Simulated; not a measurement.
# Adsorbates on Nb(110) at a quarter monolayer

Which adsorbates raise and which lower the work function of Nb(110), and does electronegativity tell?

**Method.** Plane waves with PAW datasets (the program's set soft_2), PBE; unreconstructed slabs of 4 layers at the tabulated experimental lattice constant with the lower two held, one adsorbate in a 2×2 cell relaxed from the site named, 6×6 k-points (12×12 for the clean 1×1 cell), 18 Å of vacuum, dipole correction. The dipole per adsorbate is the change of the cell's dipole; electronegativities are Pauling's.

What came out:

| system | starting site | electronegativity, adsorbate less metal | clean (eV) | covered (eV) | change (eV) | dipole per adsorbate (D) |
| --- | --- | --- | --- | --- | --- | --- |
| Cs/Nb(110) | hollow | −0.81 | 4.49 | 1.57 | −2.93 | +2.39 |
| K/Nb(110) | hollow | −0.78 | 4.49 | 1.58 | −2.91 | +2.37 |
| Ba/Nb(110) | hollow | −0.71 | 4.49 | 2.00 | −2.49 | +2.03 |
| Na/Nb(110) | hollow | −0.67 | 4.49 | 2.00 | −2.49 | +2.03 |
| Ca/Nb(110) | hollow | −0.60 | 4.49 | 2.11 | −2.38 | +1.94 |
| La/Nb(110) | hollow | −0.50 | 4.49 | 2.40 | −2.10 | +1.71 |
| Y/Nb(110) | hollow | −0.38 | 4.49 | 2.45 | −2.04 | +1.66 |
| Li/Nb(110) | hollow | −0.62 | 4.49 | 2.48 | −2.01 | +1.64 |
| Br/Nb(110) | hollow | +1.36 | 4.49 | 4.13 | −0.36 | +0.29 |
| Cl/Nb(110) | hollow | +1.56 | 4.49 | 4.28 | −0.21 | +0.17 |
| C/Nb(110) | hollow | +0.95 | 4.49 | 4.38 | −0.12 | +0.12 |
| H/Nb(110) | hollow | +0.60 | 4.49 | 4.42 | −0.07 | +0.06 |
| O/Nb(110) | hollow | +1.84 | 4.49 | 4.44 | −0.06 | +0.05 |
| N/Nb(110) | hollow | +1.44 | 4.49 | 4.67 | +0.18 | −0.15 |
| Si/Nb(110) | hollow | +0.30 | 4.49 | 4.89 | +0.40 | −0.32 |
| B/Nb(110) | hollow | +0.44 | 4.49 | 4.97 | +0.47 | −0.38 |
| P/Nb(110) | hollow | +0.59 | 4.49 | 5.12 | +0.63 | −0.50 |

What this shows: The change runs from −2.93 eV (Cs/Nb(110)) to +0.63 eV (P/Nb(110)); falls of over 0.15 eV: 10, rises: 4, in between: 3. Over all rows it follows the electronegativity of the adsorbate loosely (correlation 0.84); among the 9 adsorbates with an electronegativity over 1.8 alone the correlation is −0.65. In the run itself the adsorbate sank to the height of the top metal layer or under it in C/Nb(110). Of the 9 adsorbates whose electronegativity passes the metal's by 0.25 or more, 4 raise it by over 0.15 eV. A positive dipole has its positive end outwards. Worked for Cs/Nb(110): +2.39 D is +0.498 e·Å, one in 30.8 Å², and the Helmholtz step −180.95 V·Å × p/A is −2.92 eV against a change of −2.93 eV; what is left is a shift on the thin slab's other side.

**Limits.** One starting site was run; real layers may sit elsewhere, sink into the surface or rebuild it. Changes under about 0.15 eV are within the error of slabs this thin. The runs are without spin. The table is a selection: not every member that was run is listed.

Measured cost of this study's runs, whether or not they are used above (PBE, cutoff 420 eV), on shared hosts:

| run | formula | atoms | k-mesh | hardware | runs | wall time |
| --- | --- | --- | --- | --- | --- | --- |
| relaxation of atoms | various | 4 to 37 | 4×4×1 to 12×12×1 | 4 threads of Arm Neoverse V1 | 37 | 17 s to 47 min each |
| relaxation of atoms and DOS | various | 17 to 18 | 6×6×1 | 4 threads of Arm Neoverse V1 | 23 | 4.5 to 19 min each |
| relaxation of atoms | Nb; BaNb36; YNb36 | 4 to 37 | 4×4×1 to 12×12×1 | 4 threads of Arm Neoverse V2 | 4 | 15 s to 40 min each |
| relaxation of atoms and DOS | BaNb16; YNb16 | 17 | 6×6×1 | 4 threads of Arm Neoverse V2 | 2 | 7.6 to 9.9 min each |
| relaxation of atoms | Nb; LiNb36; LiNb4 | 4 to 37 | 4×4×1 to 12×12×1 | 8 threads of Intel Xeon at 2.60GHz (Ice Lake) | 3 | 8.6 s to 7 min each |
| relaxation of atoms and DOS | LiNb16; LiNb8 | 17 to 18 | 6×6×1 | 8 threads of Intel Xeon at 2.60GHz (Ice Lake) | 2 | 2 to 2.5 min each |
